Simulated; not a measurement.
# Superlattices: InGaSbAs by DFT and G0W0, part 2 of 2

How does the period move the gap in InGaSbAs, and do the levels of theory agree on it?

PBEsol, HSE06 and G0W0, plane waves, PAW. Known limits of the many-body steps: not at the basis limit; mesh may overstate the screening; no spin-orbit coupling; coarse k mesh.

So far. Step 8 (InGaSbAs, (InAs)3(GaSb)3 along [001]: HSE06): The gap stands +0.32 eV against PBEsol. Step 9 (InGaSbAs, (InAs)4(GaSb)4 along [001]: PBEsol): At this level the bands touch or overlap.

The structure was built from a prototype and need not be the compound's stable phase.

In doubt: masses and optical values from hybrid runs of this build are listed as unsure, which bears on the screening that GW takes from such a start.

### Step 10. InGaSbAs, (InAs)4(GaSb)4 along [001]: G0W0

This step: G0W0 on HSE06, plane waves, PAW.

input.yaml reads:

```yaml
crystal:
  lattice:
    - [4.3242843625, 0.0, 0.0]
    - [0.0, 4.311558158, 0.0]
    - [0.0, 0.0, 24.3508292488]
  atoms:
    - { symbol: In, position: [0.0, 0.0, 0.0336366877] }
    - { symbol: As, position: [0.5, 0.0, 0.0956110235] }
    - { symbol: In, position: [0.5, 0.5, 0.1582505187] }
    - { symbol: As, position: [0.0, 0.5, 0.2202175609] }
    - { symbol: In, position: [0.0, 0.0, 0.2826697425] }
    - { symbol: As, position: [0.5, 0.0, 0.3447045049] }
    - { symbol: In, position: [0.5, 0.5, 0.4070319625] }
    - { symbol: As, position: [0.0, 0.5, 0.469649297] }
    - { symbol: Ga, position: [0.0, 0.0, 0.5235295982] }
    - { symbol: Sb, position: [0.5, 0.0, 0.5860242242] }
    - { symbol: Ga, position: [0.5, 0.5, 0.6486489668] }
    - { symbol: Sb, position: [0.0, 0.5, 0.7112173483] }
    - { symbol: Ga, position: [0.0, 0.0, 0.7740534395] }
    - { symbol: Sb, position: [0.5, 0.0, 0.8365281804] }
    - { symbol: Ga, position: [0.5, 0.5, 0.8995411687] }
    - { symbol: Sb, position: [0.0, 0.5, 0.9614606755] }
kpoints:
  mp_grid: { grid: [4, 4, 2] }
hamiltonian:
  xc: hse06
scf:
  occupations: { method: fixed }
gw:
  n_empty_bands: 793
  ecut_chi: 84
  qp_bands: [v4, c4]
  qp_kpoints: band_edges
  screening: { model: contour_deformation }
```

Started as:

```console
$ dft run input.yaml --threads 3 --pin off --max-ram 92160MiB --backend cuda --events-out ev --progress --plain --runs-dir out --devices 1 --max-vram 13GiB  # rebuilt from the run's record
```

Run time: 18 min. Hardware: 1 × NVIDIA H100 80GB HBM3 (shared by 6 runs) with 3 threads of AMD EPYC 7R13 (Zen 3), shared host; peak memory 10 GiB.

This step gave:

| Property | Result |
| --- | --- |
| bands summed | 905 |
| RPA ε∞ on this mesh (eigenvalues) | 29.72, 37.56, 78.08 |
| plane waves in the screening matrix | 817 |
| G0W0 gap on the mesh | 0.5376 eV |
| k of the valence top | 0, 0, 0 |
| k of the conduction bottom | 0, 0, 0 |
| starting gap on the mesh | 0.3288 eV |
| least direct G0W0 gap on the computed points | 0.5376 eV |

The gap on the mesh goes from 0.33 eV to 0.54 eV, a correction of +0.21 eV. Between the two edge states, bare exchange in place of the xc potential would open the gap by 3.97 eV, and correlation takes back 3.76 eV.

### Step 11. InGaSbAs, (InAs)4(GaSb)4 along [001]: HSE06

This step: DFT, HSE06, plane waves, PAW.

Changes to input.yaml since step 10:

```diff
@@ -27,8 +27,5 @@
 scf:
-  occupations: { method: fixed }
-gw:
-  n_empty_bands: 793
-  ecut_chi: 84
-  qp_bands: [v4, c4]
-  qp_kpoints: band_edges
-  screening: { model: contour_deformation }
+  occupations: { method: fermi_dirac, width: 0.03 }
+  n_extra_bands: 9
+output:
+  eigenvalues: true
```

It took 68 s on 1 × NVIDIA H100 80GB HBM3 (shared by 6 runs) with 3 threads; peak memory 3.1 GiB.

Numbers from this step:

| Property | Result |
| --- | --- |
| gap | 0.3288 eV |
| valence top at | k = Γ |
| conduction bottom at | k = Γ |
| least direct gap | 0.3288 eV |

The gap stands +0.33 eV against PBEsol, and the conduction bottom moves to Γ.

### Step 12. InGaSbAs, (InAs)6(GaSb)6 along [001]: PBEsol

This step: DFT, PBEsol, plane waves, PAW.

input.yaml reads:

```yaml
crystal:
  lattice:
    - [4.320823976, 0.0, 0.0]
    - [0.0, 4.3127731619, 0.0]
    - [0.0, 0.0, 36.5476087729]
  atoms:
    - { symbol: In, position: [0.0, 0.0, 0.0216514226] }
    - { symbol: As, position: [0.5, 0.0, 0.0629645634] }
    - { symbol: In, position: [0.5, 0.5, 0.104787842] }
    - { symbol: As, position: [0.0, 0.5, 0.14610577] }
    - { symbol: In, position: [0.0, 0.0, 0.1877964314] }
    - { symbol: As, position: [0.5, 0.0, 0.2291555762] }
    - { symbol: In, position: [0.5, 0.5, 0.2707750252] }
    - { symbol: As, position: [0.0, 0.5, 0.3121483498] }
    - { symbol: In, position: [0.0, 0.0, 0.3537056209] }
    - { symbol: As, position: [0.5, 0.0, 0.3951054912] }
    - { symbol: In, position: [0.5, 0.5, 0.4365825311] }
    - { symbol: As, position: [0.0, 0.5, 0.4783481374] }
    - { symbol: Ga, position: [0.0, 0.0, 0.514226947] }
    - { symbol: Sb, position: [0.5, 0.0, 0.5559196635] }
    - { symbol: Ga, position: [0.5, 0.5, 0.5976085241] }
    - { symbol: Sb, position: [0.0, 0.5, 0.6393872226] }
    - { symbol: Ga, position: [0.0, 0.0, 0.6811730209] }
    - { symbol: Sb, position: [0.5, 0.0, 0.7229040864] }
    - { symbol: Ga, position: [0.5, 0.5, 0.7647635285] }
    - { symbol: Sb, position: [0.0, 0.5, 0.8064937321] }
    - { symbol: Ga, position: [0.0, 0.0, 0.8484346984] }
    - { symbol: Sb, position: [0.5, 0.0, 0.890117042] }
    - { symbol: Ga, position: [0.5, 0.5, 0.9321751482] }
    - { symbol: Sb, position: [0.0, 0.5, 0.9734587525] }
kpoints:
  mp_grid: { grid: [6, 6, 1] }
  band_path:
    path:
      - [[0.0, 0.0, 0.0], [0.5, 0.0, 0.0], [0.5, 0.5, 0.0], [0.0, 0.5, 0.0], [0.0, 0.0, 0.0], [0.0, 0.0, 0.5], [0.5, 0.0, 0.5], [0.5, 0.5, 0.5], [0.0, 0.5, 0.5], [0.0, 0.0, 0.5]]
      - [[0.5, 0.0, 0.0], [0.5, 0.0, 0.5]]
      - [[0.0, 0.5, 0.0], [0.0, 0.5, 0.5]]
      - [[0.5, 0.5, 0.0], [0.5, 0.5, 0.5]]
    npoints: 10
hamiltonian:
  xc: pbesol
scf:
  occupations: { method: fermi_dirac, width: 0.02 }
  n_extra_bands: 12
output:
  eigenvalues: true
  write_density: true
  write_potential: true
  elf: true
  volumetric_format: npy
```

The job ended after 30 s (1 × NVIDIA H100 80GB HBM3 (shared by 6 runs) with 3 threads; peak memory 1.8 GiB; 71 s of CPU time).

Numbers from this step:

* gap: 0.001315 eV
* valence top at: k = (0.000, 0.000, 0.250)
* conduction bottom at: k = (0.000, 0.000, 0.200)
* least direct gap: 0.02820 eV

At this level the bands touch or overlap.

The cell holds 24 atoms: 6 In, 6 As, 6 Ga and 6 Sb. Cell: a = 4.321 Å, b = 4.313 Å, c = 36.548 Å, α = 90.0°, β = 90.0°, γ = 90.0°. It derives from InAs. Regions: InAs, 12 atoms (6 In and 6 As); GaSb, 12 atoms (6 Ga and 6 Sb). The structure's axis is c.

The structure was relaxed with PBEsol.

### Step 13. InGaSbAs, (InAs)6(GaSb)6 along [001]: HSE06

This step: DFT, HSE06, plane waves, PAW.

Changes to input.yaml since step 12:

```diff
@@ -31,14 +31,7 @@
 kpoints:
-  mp_grid: { grid: [6, 6, 1] }
-  band_path:
-    path:
-      - [[0.0, 0.0, 0.0], [0.5, 0.0, 0.0], [0.5, 0.5, 0.0], [0.0, 0.5, 0.0], [0.0, 0.0, 0.0], [0.0, 0.0, 0.5], [0.5, 0.0, 0.5], [0.5, 0.5, 0.5], [0.0, 0.5, 0.5], [0.0, 0.0, 0.5]]
-      - [[0.5, 0.0, 0.0], [0.5, 0.0, 0.5]]
-      - [[0.0, 0.5, 0.0], [0.0, 0.5, 0.5]]
-      - [[0.5, 0.5, 0.0], [0.5, 0.5, 0.5]]
-    npoints: 10
+  mp_grid: { grid: [4, 4, 1] }
 hamiltonian:
-  xc: pbesol
+  xc: hse06
 scf:
-  occupations: { method: fermi_dirac, width: 0.02 }
+  occupations: { method: fermi_dirac, width: 0.03 }
   n_extra_bands: 12
@@ -46,5 +39 @@
   eigenvalues: true
-  write_density: true
-  write_potential: true
-  elf: true
-  volumetric_format: npy
```

The job ended after 1.9 min (1 × NVIDIA H100 80GB HBM3 (shared by 6 runs) with 3 threads; peak memory 3.5 GiB; 2.6 min of CPU time).

This step gave:

```
gap                  : 0.3102 eV
valence top at       : k = Γ
conduction bottom at : k = Γ
least direct gap     : 0.3102 eV
```

The gap stands +0.31 eV against PBEsol, and the valence top moves to Γ, and the conduction bottom moves to Γ.

### Step 14. The series together

Gaps in eV; G0W0 is the gap on the mesh, lowered by the amount that the mesh misses the start's edges, a rough step that assumes the same correction there; * marks bindings not settled in the k mesh.

| member | atoms | space group | PBEsol | HSE06 | spin-orbit change | G0W0 | exciton binding | GW time |
| --- | --- | --- | --- | --- | --- | --- | --- | --- |
| InGaSbAs, (InAs)1(GaSb)1 along [001] | 4 | Pmm2 | 0.00 | 0.19 | - | - | - | - |
| InGaSbAs, (InAs)2(GaSb)2 along [001] | 8 | Pmm2 | 0.00 | 0.29 | - | - | - | - |
| InGaSbAs, (InAs)3(GaSb)3 along [001] | 12 | Pmm2 | 0.00 | 0.32 | - | 0.51 | - | 4.6 min |
| InGaSbAs, (InAs)4(GaSb)4 along [001] | 16 | Pmm2 | 0.00 | 0.33 | - | 0.54 | - | 18 min |
| InGaSbAs, (InAs)6(GaSb)6 along [001] | 24 | Pmm2 | 0.00 | 0.31 | - | - | - | - |

### Step 15. What came out

```yaml
ingasbas_inas_1_gasb_1_along_001: PBEsol 0.00, HSE06 0.19 eV
ingasbas_inas_2_gasb_2_along_001: PBEsol 0.00, HSE06 0.29 eV
ingasbas_inas_3_gasb_3_along_001: PBEsol 0.00, HSE06 0.32, G0W0 0.51 eV
ingasbas_inas_4_gasb_4_along_001: PBEsol 0.00, HSE06 0.33, G0W0 0.54 eV
ingasbas_inas_6_gasb_6_along_001: PBEsol 0.00, HSE06 0.31 eV
```

G0W0 lies +0.19 to +0.21 eV from HSE06 over the members, a nearly fixed distance. The G0W0 correction on the mesh lies between +0.19 and +0.21 eV for the least gap; direct gaps can shift otherwise. No sound G0W0 result stands for (InAs)1(GaSb)1 along [001], (InAs)2(GaSb)2 along [001] and (InAs)6(GaSb)6 along [001]: the run was not made, did not end or was set aside. The structures are generated and relaxed with symmetry kept; the mixed members are model cells. Bands and cutoff are finite, so the gap is not at the basis limit. The miss can reach some tenths of an eV and take either sign; the mesh is an error of its own. For (InAs)3(GaSb)3 along [001]: the 4×4×2 mesh is coarse for this cell (its supercell is 17 Å along the shortest edge). The RPA ε∞ on it, from the HSE06 start, is 35.75, 44.31 and 109.14; such meshes misread the long-range screening, most where the gap is narrow. The RPA ε∞ on this mesh reaches over 25; with a narrow direct gap a coarse mesh can overstate it, and the correction is then too small. The many-body steps are scalar-relativistic: spin-orbit coupling is not in them. For (InAs)4(GaSb)4 along [001]: the 4×4×2 mesh is coarse for this cell (its supercell is 17 Å along the shortest edge). The RPA ε∞ on it, from the HSE06 start, is 29.72, 37.56 and 78.08; such meshes misread the long-range screening, most where the gap is narrow.

[Paths, hosts, dates, memory and timing lines, banners, echoed tables and standing remarks are left out of the program output.]

[Logs are printed without paths, hosts, clocks, repeated set-up lines and the standing remarks that a program may print on its own settings, such as how far it seeks lower states.]

[Runs of the session that timed out or met a known fault of the program may be left out.]

[Cells called generated may have been cut or substituted from an entry of the Crystallography Open Database or the Materials Project.]

[Hosts, paths, dates, database ids (printed as entryN), source tags and the programs' standing remarks are cut or masked in the printed files.]
